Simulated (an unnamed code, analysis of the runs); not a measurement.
# Scatterers in a linear Pt chain, part 4 of 5

Wanted: T(E), conductance and thermopower of the chain with each of a few defects.

unnamed code; DFT PBEsol, plane waves, PAW; relaxation of a chain's period (the session's first sound run).

So far, transmission at the energy nearest the Fermi level, one spin: step 5 (the open system, 14 atoms, defect S placed at the side …) 0.434. Also channels at the energy nearest the Fermi level, one spin: step 3 (bands of the perfect wire) 4.

### Step 7. Relaxation of the scattering region, 15 atoms, defect CC set into the chain

This step: DFT PBEsol, plane waves, PAW; relaxation of a junction in a chain, ends held (unnamed code).

System of this step: linear Pt chain, CC set into the chain. The cell holds 15 atoms: 13 Pt and 2 C. Its edges and angles: a = 7.500 Å, b = 7.500 Å, c = 32.950 Å, α = 90.0°, β = 90.0°, γ = 90.0°. Regions: held atoms, 7 atoms (7 Pt); free atoms, 8 atoms (6 Pt and 2 C). Vacuum lies along a and b. The structure's axis is c.

8 atoms at the defect are free to relax, while 7 stay where the perfect chain has them, so that the ends still repeat as a lead.

The input, input.yaml:

```yaml
crystal:
  lattice:
    - [7.5, 0.0, 0.0]
    - [0.0, 7.5, 0.0]
    - [0.0, 0.0, 32.9501164106]
  atoms:
    - { symbol: Pt, position: [0.5, 0.5, 0.0] }
    - { symbol: Pt, position: [0.5, 0.5, 0.070460161] }
    - { symbol: Pt, position: [0.5, 0.5, 0.140920321] }
    - { symbol: Pt, position: [0.5, 0.5, 0.211380482] }
    - { symbol: Pt, position: [0.5, 0.5, 0.281840642] }
    - { symbol: Pt, position: [0.5, 0.5, 0.352300803] }
    - { symbol: Pt, position: [0.5, 0.5, 0.422760963] }
    - { symbol: Pt, position: [0.5, 0.5, 0.577239037] }
    - { symbol: Pt, position: [0.5, 0.5, 0.647699197] }
    - { symbol: Pt, position: [0.5, 0.5, 0.718159358] }
    - { symbol: Pt, position: [0.5, 0.5, 0.788619518] }
    - { symbol: Pt, position: [0.5, 0.5, 0.859079679] }
    - { symbol: Pt, position: [0.5, 0.5, 0.929539839] }
    - { symbol: C, position: [0.5, 0.5, 0.483883661] }
    - { symbol: C, position: [0.5, 0.5, 0.522426772] }
kpoints:
  mp_grid: { grid: [1, 1, 2] }
scf:
  occupations: { method: fermi_dirac, width: 0.05 }
hamiltonian:
  xc: pbesol
relax:
  constraints: [{ sites: [0, 1, 2, 3, 10, 11, 12] }]
  f_tol: 0.03
  max_steps: 40
```

The run is started by

```sh
$ dft run input.yaml --threads 4 --pin off --max-ram 8192MiB --backend cpu --events-out ev --progress --plain --runs-dir out
```

Numbers of over 12 decimals in the logs are rounded to 6 here.

The log of the run:

```text
[...]
Crystal: 15 atoms, lattice volume = 1853.444 Å³
Basis set: ecut = 420 eV, 36319 PW (Γ), exchange–correlation on 108×108×450 points (8 copies of the dense FFT grid, shifted against one another)
Bands: 146, of which v1, the nominal top of the filled ones, is band 121 counted from 1 (120 counted from 0)
Symmetry: 8 space group operations
[...]
k-points: 2
[...]
SCF iter   1: F=—  HF=-161439.174832 eV  |F-HF|=—  |Δ(HF+E_count)|=         —  Δρ=8.41e-3  dr2=1.35e0  ethr=1.77e-3  ⟨swp⟩=6.5  Hψ=1106  notcnv=0  defer=3
[...]
SCF iter   8: F=-161439.084865 eV  HF=-161439.084872 eV  |F-HF|=6.76e-6  |Δ(HF+E_count)|=   4.57e-7  Δρ=1.44e-5  dr2=8.30e-6  ethr=9.30e-9  ⟨swp⟩=4.0  Hψ=895  notcnv=0
SCF 1 converged in 8 iterations: F = -161439.084865 eV  dr2 = 8.30e-6
[...]
relax step   1: F+E_penalty+E_count = -161439.08486535 eV  Δ(F+E_penalty+E_count) = +0.000e0 eV  max|allowed force component| = 3.738e0 eV/Å  Δτ_max = 0.0000 Å  (8 SCF iters, dr2 threshold 2.25e-5 eV, accepted)
[...]
SCF iter   6: F=-161439.430940 eV  HF=-161439.430970 eV  |F-HF|=3.03e-5  |Δ(HF+E_count)|=   3.65e-5  Δρ=4.01e-5  dr2=5.28e-5  ethr=4.13e-8  ⟨swp⟩=3.0  Hψ=1114  notcnv=0
SCF 2 converged in 6 iterations: F = -161439.430940 eV  dr2 = 5.28e-5
[...]
relax step   2: F+E_penalty+E_count = -161439.43093963 eV  Δ(F+E_penalty+E_count) = -3.461e-1 eV  max|allowed force component| = 1.839e0 eV/Å  Δτ_max = 0.1090 Å  (6 SCF iters, dr2 threshold 1.00e-4 eV, accepted)
SCF iter   1: F=—  HF=-161439.504063 eV  |F-HF|=—  |Δ(HF+E_count)|=         —  Δρ=5.90e-3  dr2=1.98e0  ethr=8.08e-4  ⟨swp⟩=4.0  Hψ=545  notcnv=0  defer=16
[...]
SCF iter   7: F=-161439.345742 eV  HF=-161439.345760 eV  |F-HF|=1.83e-5  |Δ(HF+E_count)|=   1.13e-5  Δρ=2.91e-5  dr2=2.83e-5  ethr=4.13e-8  ⟨swp⟩=3.0  Hψ=990  notcnv=0
SCF 3 converged in 7 iterations: F = -161439.345742 eV  dr2 = 2.83e-5
relax step   3: F+E_penalty+E_count = -161439.34574170 eV  Δ(F+E_penalty+E_count) = +8.520e-2 eV  max|allowed force component| = 2.455e0 eV/Å  Δτ_max = 0.0470 Å  (7 SCF iters, dr2 threshold 1.00e-4 eV, rejected (line search))
[...]
relax step   4: F+E_penalty+E_count = -161439.47041136 eV  Δ(F+E_penalty+E_count) = -3.947e-2 eV  max|allowed force component| = 3.752e-1 eV/Å  Δτ_max = 0.0229 Å  (9 SCF iters, accepted)
[...]
relax step   5: F+E_penalty+E_count = -161439.47462525 eV  Δ(F+E_penalty+E_count) = -4.214e-3 eV  max|allowed force component| = 3.604e-2 eV/Å  Δτ_max = 0.0241 Å  (6 SCF iters, dr2 threshold 8.80e-6 eV, accepted)
SCF iter   1: F=—  HF=-161439.477203 eV  |F-HF|=—  |Δ(HF+E_count)|=         —  Δρ=2.12e-4  dr2=7.14e-4  ethr=3.99e-6  ⟨swp⟩=2.0  Hψ=522  notcnv=0  defer=16
[...]
SCF iter   6: F=-161439.474691 eV  HF=-161439.474691 eV  |F-HF|=2.30e-8  |Δ(HF+E_count)|=   7.83e-9  Δρ=1.25e-6  dr2=5.40e-8  ethr=4.13e-11  ⟨swp⟩=4.0  Hψ=908  notcnv=0
SCF 6 converged in 6 iterations: F = -161439.474691 eV  dr2 = 5.40e-8
relax step   6: F+E_penalty+E_count = -161439.47469070 eV  Δ(F+E_penalty+E_count) = -6.545e-5 eV  max|allowed force component| = 2.349e-3 eV/Å  Δτ_max = 0.0034 Å  (6 SCF iters, accepted)
SCF converged after 6 iterations
Free energy (F): -161439.474691 eV
[...]
Internal energy: -161439.326451 eV  (E = F + TS)
E sigma→0 (E₀):  -161439.400571 eV
Entropy (-TS):   -0.148240 eV (-9.883 meV/atom)
Fermi energy:    -3.065828 eV
[...]
--- Forces (eV/Å), atoms counted from 1 ---
  atom   1  Pt    -0.00000000     0.00000000     0.00003976
  atom   2  Pt    -0.00000000     0.00000000     0.12637964
  atom   3  Pt     0.00000000     0.00000000     0.08417885
  atom   4  Pt     0.00000000     0.00000000     0.06579817
  atom   5  Pt     0.00000000     0.00000000     0.00079291
  atom   6  Pt    -0.00000000     0.00000000     0.00234866
  atom   7  Pt    -0.00000000     0.00000000    -0.00151443
  atom   8  Pt     0.00000000     0.00000000     0.00226535
  atom   9  Pt     0.00000000     0.00000000    -0.00088482
  atom  10  Pt     0.00000000     0.00000000    -0.00183432
  atom  11  Pt    -0.00000000     0.00000000    -0.06499153
  atom  12  Pt    -0.00000000     0.00000000    -0.08412511
  atom  13  Pt     0.00000000     0.00000000    -0.12646502
  atom  14  C      0.00000000     0.00000000    -0.00149488
  atom  15  C     -0.00000000     0.00000000    -0.00058380
  max |Σ_I F_I| component: 9.06e-5 eV/Å
--- Relaxed structure (6 steps of the walk, 5 accepted, 0 SCFs on fresh bases) ---
  F+E_penalty+E_count = -161439.47469070 eV   max|allowed force component| = 2.349e-3 eV/Å
  atoms:
    - { symbol: Pt, position: [0.5, 0.5, 0.0] }
    - { symbol: Pt, position: [0.5, 0.5, 0.070460] }
    - { symbol: Pt, position: [0.5, 0.5, 0.140920] }
    - { symbol: Pt, position: [0.5, 0.5, 0.211380] }
    - { symbol: Pt, position: [0.5, 0.5, 0.281991] }
    - { symbol: Pt, position: [0.5, 0.5, 0.353310] }
    - { symbol: Pt, position: [0.5, 0.5, 0.425262] }
    - { symbol: Pt, position: [0.5, 0.5, 0.574741] }
    - { symbol: Pt, position: [0.5, 0.5, 0.646690] }
    - { symbol: Pt, position: [0.5, 0.5, 0.718010] }
    - { symbol: Pt, position: [0.5, 0.5, 0.788620] }
    - { symbol: Pt, position: [0.5, 0.5, 0.859080] }
    - { symbol: Pt, position: [0.5, 0.5, 0.929540] }
    - { symbol: C, position: [0.5, 0.5, 0.480259] }
    - { symbol: C, position: [0.5, 0.5, 0.519746] }
```

Elapsed: 46 s, on 4 threads of Arm Neoverse V1, shared host; peak memory 2.5 GiB; 3 min of CPU time.

Relaxation path:

```tsv
step	energy less that of the first step (eV)	largest force component (eV/Å)
1	0.0000	3.7385
2	-0.3461	1.8391
3	-0.2609	2.4550
4	-0.3855	0.3752
5	-0.3898	0.0360
6	-0.3898	0.0023
```

Relaxation step 3 was tried and not accepted.

The run keeps the 8 symmetry operations that it works with, so distortions that break them were not tested.

The atoms that moved most (Å):

```tsv
atom	dx	dy	dz	length
C14	0.000	0.000	-0.119	0.119
C15	0.000	0.000	-0.088	0.088
Pt7	0.000	0.000	0.082	0.082
Pt8	0.000	0.000	-0.082	0.082
Pt6	0.000	0.000	0.033	0.033
Pt9	0.000	0.000	-0.033	0.033
```

Numbers from this step:

* energy at zero smearing: -161439.4006 eV

The largest force component on a free atom ends at 0.002 eV/Å, under the limit of 0.03. The first C ends nearest to C at 1.30 Å and Pt at 1.81 Å.

### Step 8. Transmission between the leads, 15 atoms, defect CC set into the chain

This step: DFT PBEsol, plane waves, PAW; transmission of a junction in a chain (unnamed code).

The transmission is computed for this geometry in the same way.

The input, input.yaml:

```yaml
crystal:
  lattice:
    - [7.5, 0.0, 0.0]
    - [0.0, 7.5, 0.0]
    - [0.0, 0.0, 32.9501164106]
  atoms:
    - { symbol: Pt, position: [0.5, 0.5, 0.0] }
    - { symbol: Pt, position: [0.5, 0.5, 0.070460161] }
    - { symbol: Pt, position: [0.5, 0.5, 0.140920321] }
    - { symbol: Pt, position: [0.5, 0.5, 0.211380482] }
    - { symbol: Pt, position: [0.5, 0.5, 0.2819913929] }
    - { symbol: Pt, position: [0.5, 0.5, 0.3533102552] }
    - { symbol: Pt, position: [0.5, 0.5, 0.4252622029] }
    - { symbol: Pt, position: [0.5, 0.5, 0.5747407249] }
    - { symbol: Pt, position: [0.5, 0.5, 0.6466902598] }
    - { symbol: Pt, position: [0.5, 0.5, 0.718009881] }
    - { symbol: Pt, position: [0.5, 0.5, 0.788619518] }
    - { symbol: Pt, position: [0.5, 0.5, 0.859079679] }
    - { symbol: Pt, position: [0.5, 0.5, 0.929539839] }
    - { symbol: C, position: [0.5, 0.5, 0.4802592318] }
    - { symbol: C, position: [0.5, 0.5, 0.5197456009] }
kpoints:
  mp_grid: { grid: [1, 1, 4] }
scf:
  occupations: { method: fermi_dirac, width: 0.05 }
hamiltonian:
  xc: pbesol
output:
  transmission:
    e_range: [-2, 2]
    de: 0.035
    kmesh: [1, 1]
    reduced_basis: true
    leads: [[12, 0]]
  dos: { projected: true, e_range: [-4, 3] }
  write_potential: true
  write_density: true
  volumetric_format: npy
```

The log of the run:

```text
Warning: the atoms were moved onto the symmetric positions of the space group found under crystal.symmetry.tolerance 1.0e-5 (fractional; no operation is sought that the atoms, as they stand in a round, miss by more than twice it, and no atom is moved by as much as it), and the run uses the moved positions. Before a round's move an operation carried an atom to 1.17e-4 Å from where it should land, the largest such dist [...]
[...]
Crystal: 15 atoms, lattice volume = 1853.444 Å³
Basis set: ecut = 420 eV, 36319 PW (Γ)
Bands: 146, of which v1, the nominal top of the filled ones, is band 121 counted from 1 (120 counted from 0)
Symmetry: 16 space group operations
[...]
k-points: 3 of 4
[...]
SCF iter   1: F=—  HF=-161439.620036 eV  |F-HF|=—  |Δ(HF+E_count)|=         —  Δρ=8.24e-3  dr2=1.92e0  ethr=1.77e-3  ⟨swp⟩=6.7  Hψ=1667  notcnv=0  defer=5
[...]
SCF iter  11: F=-161439.482261 eV  HF=-161439.482261 eV  |F-HF|=1.12e-8  |Δ(HF+E_count)|=   7.46e-8  Δρ=6.81e-7  dr2=1.44e-8  ethr=4.13e-11  ⟨swp⟩=11.0  Hψ=1146  notcnv=0
SCF 1 converged in 11 iterations: F = -161439.482261 eV  dr2 = 1.44e-8
[...]
transmission: 41 of 246 steps passed
transmission: 82 of 246 steps passed
[...]
transmission: 246 of 246 steps passed
[...]
SCF converged after 11 iterations
Free energy (F): -161439.482261 eV
[...]
Internal energy: -161439.335371 eV  (E = F + TS)
E sigma→0 (E₀):  -161439.408816 eV
Entropy (-TS):   -0.146890 eV (-9.793 meV/atom)
Fermi energy:    -3.036380 eV
[...]
--- Band table (eV) ---
  k-point 0: bands = [... 117 lower, -3.3267, -3.2278, -3.2278, -3.1595, -3.1595, -2.9508, -2.9214, -2.7241, ... 21 higher]
  k-point 1: bands = [... 117 lower, -3.4747, -3.3910, -3.2995, -3.0112, -2.9214, -2.9214, -2.9196, -2.7298, ... 21 higher]
  k-point 2: bands = [... 117 lower, -3.5346, -3.4001, -3.2821, -3.0535, -2.9205, -2.7305, -2.6852, -2.6852, ... 21 higher]
--- Transmission ---
  basis      : 497 plane waves across, 41 finite elements along
  points     : 1, standing for a mesh of 1 x 1
[...]
filled         : 33.6 meV under the level at which it is neutral
    channels       : 4.000000e0 a spin
[...]
junction   : crystal 0 to crystal 0, 0.46 to 31.09 Å
    transmission   : 2.306674e0 a spin
[...]
conductance    : 3.1742e14 S/m² at 300 K (3.1738e14 on every other energy)
[...]
resistance     : 1.3354e-3 Ω µm² beyond half of each lead's own
```

The job ended after 63 s (4 threads; peak memory 3.5 GiB; 3.9 min of CPU time).

Numbers from this step:

```yaml
energy_at_zero_smearing: -161439.4088 eV
transmission_at_the_energy_nearest_the_fermi_level_one_spin: 2.307
step_of_the_lead_s_hamiltonian: 82.9 meV
conductance_of_the_junction: 2.304 G₀
```

Transmission, one spin against energy, zero at the Fermi level:

```tsv
energy (eV)	transmission, one spin
-2.00	1.73
-1.90	1.76
-1.79	1.79
-1.69	1.85
-1.58	1.92
-1.48	1.96
-1.37	2.00
-1.23	2.03
-1.12	2.04
-1.02	2.03
-0.92	2.01
-0.81	1.99
-0.70	1.99
-0.60	2.00
-0.49	2.05
-0.39	2.13
-0.28	2.23
-0.18	2.31
-0.11	2.33
-0.07	2.33
-0.01	2.31
0.07	2.28
0.17	2.29
0.28	2.31
0.38	2.24
0.48	2.17
0.59	2.14
0.69	2.12
0.80	1.92
0.91	1.08
1.01	0.121
1.11	0.0858
1.22	0.0813
1.36	0.0767
1.47	0.0739
1.57	0.0715
1.68	0.0694
1.78	0.0676
1.89	0.0659
1.99	0.0644
```

The open channels of the lead, one spin by energy, zero at the Fermi level:

```tsv
energy (eV)	open channels of the lead, one spin
-2.000	3
-1.895	3
-1.790	4
-1.685	4
-1.615	6
-1.510	6
-1.405	6
-1.300	6
-1.195	6
-1.090	6
-0.985	6
-0.915	6
-0.810	6
-0.705	6
-0.600	6
-0.495	6
-0.390	4
-0.285	4
-0.215	4
-0.110	4
-0.005	4
0.100	4
0.205	4
0.310	4
0.415	4
0.485	3
0.590	3
0.695	3
0.800	3
0.905	3
1.010	3
1.115	1
1.185	1
1.290	1
1.395	1
1.500	1
1.605	1
1.710	1
1.815	1
1.885	1
```

Projected DOS an atom over height of the atomic layer and energy from the Fermi level. Layers: Pt Pt Pt Pt Pt Pt C C Pt Pt Pt Pt Pt Pt Pt (hydrogen named only where alone); broadened by a Gaussian of 0.15 eV, since few k-points sample the long cell.

Values in states/eV, 22 rows by 15 columns, each cell a mean:
```
0.22 0.06 0.48 0.44 0.05 0.24 0.18 0.18 0.24 0.05 0.44 0.48 0.06 0.22 0.57
0.36 0.30 0.38 0.33 0.22 0.24 0.13 0.13 0.24 0.22 0.33 0.38 0.30 0.36 0.46
1.03 0.95 0.90 0.87 0.79 0.69 0.39 0.39 0.69 0.79 0.87 0.90 0.95 1.03 1.06
1.11 0.99 0.89 1.25 1.15 0.98 0.62 0.62 0.98 1.15 1.25 0.89 0.99 1.11 0.95
1.57 1.45 1.26 1.65 1.35 0.97 0.57 0.57 0.97 1.35 1.65 1.26 1.45 1.57 1.30
1.44 1.71 1.57 1.50 1.58 1.22 0.50 0.50 1.22 1.58 1.50 1.57 1.71 1.44 1.13
1.09 1.21 1.51 1.27 1.60 1.44 0.46 0.46 1.44 1.60 1.27 1.51 1.21 1.09 1.49
2.19 2.07 3.10 3.04 3.32 2.67 0.48 0.48 2.67 3.32 3.04 3.10 2.07 2.19 3.84
3.48 3.21 4.39 3.95 4.38 5.23 0.43 0.43 5.23 4.38 3.95 4.39 3.21 3.48 4.76
4.02 3.41 3.62 3.52 2.92 5.72 0.40 0.40 5.72 2.92 3.52 3.62 3.41 4.02 2.85
3.65 3.71 3.10 3.75 4.11 5.35 0.52 0.52 5.35 4.11 3.75 3.10 3.71 3.65 3.12
3.67 3.89 3.34 4.41 5.56 3.09 0.35 0.35 3.09 5.56 4.41 3.34 3.89 3.67 3.66
4.62 5.23 4.36 4.68 3.92 1.21 0.42 0.42 1.21 3.92 4.68 4.36 5.23 4.62 4.18
2.98 3.50 2.71 1.95 1.74 0.54 0.45 0.45 0.54 1.74 1.95 2.71 3.50 2.98 2.87
1.31 0.95 1.18 0.67 1.11 0.52 0.45 0.45 0.52 1.11 0.67 1.18 0.95 1.31 0.91
0.59 0.47 0.58 0.49 0.65 0.45 0.32 0.32 0.45 0.65 0.49 0.58 0.47 0.59 0.48
0.34 0.88 0.39 0.85 0.58 0.67 0.34 0.34 0.67 0.58 0.85 0.39 0.88 0.34 0.93
0.96 0.69 0.90 0.80 0.99 0.72 0.46 0.46 0.72 0.99 0.80 0.90 0.69 0.96 0.67
1.39 0.58 1.12 0.96 1.04 0.97 0.51 0.51 0.97 1.04 0.96 1.12 0.58 1.39 0.43
0.81 0.61 0.86 0.80 0.81 1.07 0.41 0.41 1.07 0.81 0.80 0.86 0.61 0.81 0.76
0.79 0.67 0.89 0.96 1.02 1.23 0.45 0.45 1.23 1.02 0.96 0.89 0.67 0.79 1.02
0.89 0.80 0.89 1.17 1.31 1.41 0.63 0.63 1.41 1.31 1.17 0.89 0.80 0.89 1.13
```
Columns: height of the atomic layer (Å) from 2.32 to 33.0 (not evenly spaced); rows upwards: energy from the Fermi level (eV) from -3.98 to 1.47.

The conductance is 2.30 G₀, with 4 channels a spin open in the lead. The lead's Hamiltonian steps by 82.9 meV, which the program calls too much for a lead.

### Step 9. Conductance and thermopower from T(E), 15 atoms

This step: Landauer integrals over the computed T(E), interpolated linearly between its energies (analysis of the runs above).

This step gave:

```yaml
conductance_at_300_k_interpolated_from_t_e: 2.304 G₀
thermopower_at_300_k: 0.9134 μV/K
lorenz_number_over_l0: 0.9990
```

T(E) held rigid; rough near sharp steps of T(E). Conductance at 300 K against shift of the leads' level:

```tsv
shift of the leads' level (eV)	conductance at 300 K (G₀)
-1.65	1.87
-1.55	1.93
-1.45	1.97
-1.40	1.99
-1.30	2.01
-1.20	2.03
-1.10	2.04
-1.05	2.04
-0.95	2.02
-0.85	2.00
-0.75	1.99
-0.65	2.00
-0.60	2.01
-0.50	2.05
-0.40	2.13
-0.30	2.22
-0.20	2.30
-0.15	2.32
-0.05	2.32
0.05	2.29
0.15	2.29
0.20	2.30
0.30	2.29
0.40	2.23
0.50	2.17
0.60	2.14
0.65	2.13
0.75	2.02
0.85	1.55
0.95	0.654
1.05	0.137
1.10	0.0944
1.20	0.0823
1.30	0.0786
1.40	0.0756
1.45	0.0743
1.55	0.0720
1.65	0.0699
```

T(E) held rigid; rough near sharp steps of T(E). Table of thermopower at 300 K by shift of the leads' level:

```tsv
shift of the leads' level (eV)	thermopower at 300 K (μV/K)
-1.6	-2.36
-1.4	-1.09
-1.2	-0.465
-1.0	0.544
-0.8	0.383
-0.6	-1.11
-0.4	-2.96
-0.2	-1.80
0.0	0.913
0.2	-0.566
0.4	2.27
0.6	0.801
0.8	18.7
1.0	126
1.2	5.02
1.4	2.64
1.6	2.10
```

The two levels move by half the bias each and T(E) is held rigid. Table of current from the zero-bias T(E) by bias:

```tsv
bias (V)	current from the zero-bias T(E) (μA)
0.000	0
0.100	17.9
0.200	35.7
0.300	53.5
0.400	71.4
0.500	89.1
0.600	107
0.700	124
0.800	141
0.900	158
1.000	174
1.100	190
1.200	207
1.300	223
1.400	238
1.500	254
1.600	269
1.700	284
1.800	297
1.900	308
2.000	318
```

The thermopower is 0.913 μV/K. The Lorenz ratio is 1.00, where the Wiedemann-Franz law gives 1. Moving the level by up to 0.1 eV either way gives -0.011 to 0.91 μV/K.

(Continued in part 5 of 5.)

[Logs are printed without paths, hosts, clocks, repeated set-up lines and the standing remarks that a program may print on its own settings, such as how far it seeks lower states.]

[Hosts, paths, dates, database ids (printed as entryN), source tags and the programs' standing remarks are cut or masked in the printed files.]
